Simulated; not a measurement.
Computed results, one entry a study.

## Simulated STM of Mg(0001)-c(4x2)-Fe surface alloy

The cell holds 16 atoms: 15 Mg and 1 Fe. Its edges and angles: a = 6.420 Å, b = 5.560 Å, c = 25.120 Å, α = 90.0°, β = 90.0°, γ = 90.0°. Vacuum lies along c.

```
method                                                                 : plane-wave DFT, PBE-D3(BJ), built-in PAW; Tersoff-Hamann images (and 1 further level or step)
program                                                                : unnamed code
settings of one run                                                    : cutoff 420 eV, 10×12×1 k-mesh, Fermi-Dirac occupations, smearing width 0.05 eV, collinear spin, surface Mg(0001)-c(4x2)-Fe surface alloy, biases (-0.05, -0.4, -1.2, 0.05, 0.4, 1.2) V, heights (3.5) Å, PAW set soft 2, starting moments on Fe, summing to 3 μB
cost                                                                   : 4 runs, 13 min in all on 4 threads of AMD EPYC 9R14 (Zen 4), shared host (the runs of this entry)
notes                                                                  : The run is spin-polarised, with a total moment of 2.60 μB a cell (absolute 3.60). The program’s warnings: published levels not confirmed and xc potential rough in thin density. Windows of 0.1 eV or less hold few states of the mesh, so their images are sensitive to sampling. The in-plane cell was held at the value typed in, not relaxed.
work function                                                          : 3.81 eV
filled states, sample bias -0.05 V, setpoint the mean density at 3.5 Å : corrugation 0.41 Å, highest 1.6 Å off the nearest upper atom (Mg)
filled states, sample bias -0.4 V, setpoint the mean density at 3.5 Å  : corrugation 0.33 Å, highest over Mg
filled states, sample bias -1.2 V, setpoint the mean density at 3.5 Å  : corrugation 0.32 Å, highest 1.1 Å off the nearest upper atom (Mg)
empty states, sample bias +0.05 V, setpoint the mean density at 3.5 Å  : corrugation 0.21 Å, highest over Mg
empty states, sample bias +0.4 V, setpoint the mean density at 3.5 Å   : corrugation 0.16 Å, highest 1.7 Å off the nearest upper atom (Mg)
empty states, sample bias +1.2 V, setpoint the mean density at 3.5 Å   : corrugation 0.10 Å, highest 1.7 Å off the nearest upper atom (Mg)
```

The bright spots lie over a site between the upper atoms or, by bias and height, over Mg in the filled states and over Mg or, by bias and height, over a site between the upper atoms in the empty states, with corrugations from 0.10 to 0.41 Å. Between 3 and 5 Å the density falls as exp(−2κz) with κ from 0.99 to 1.06 Å⁻¹, so the current drops by a factor of 7.2 to 8.4 per ångström.

[Logs are printed without paths, hosts, clocks, repeated set-up lines and the standing remarks that a program may print on its own settings, such as how far it seeks lower states.]

[Hosts, paths, dates, database ids (printed as entryN), source tags and the programs' standing remarks are cut or masked in the printed files.]
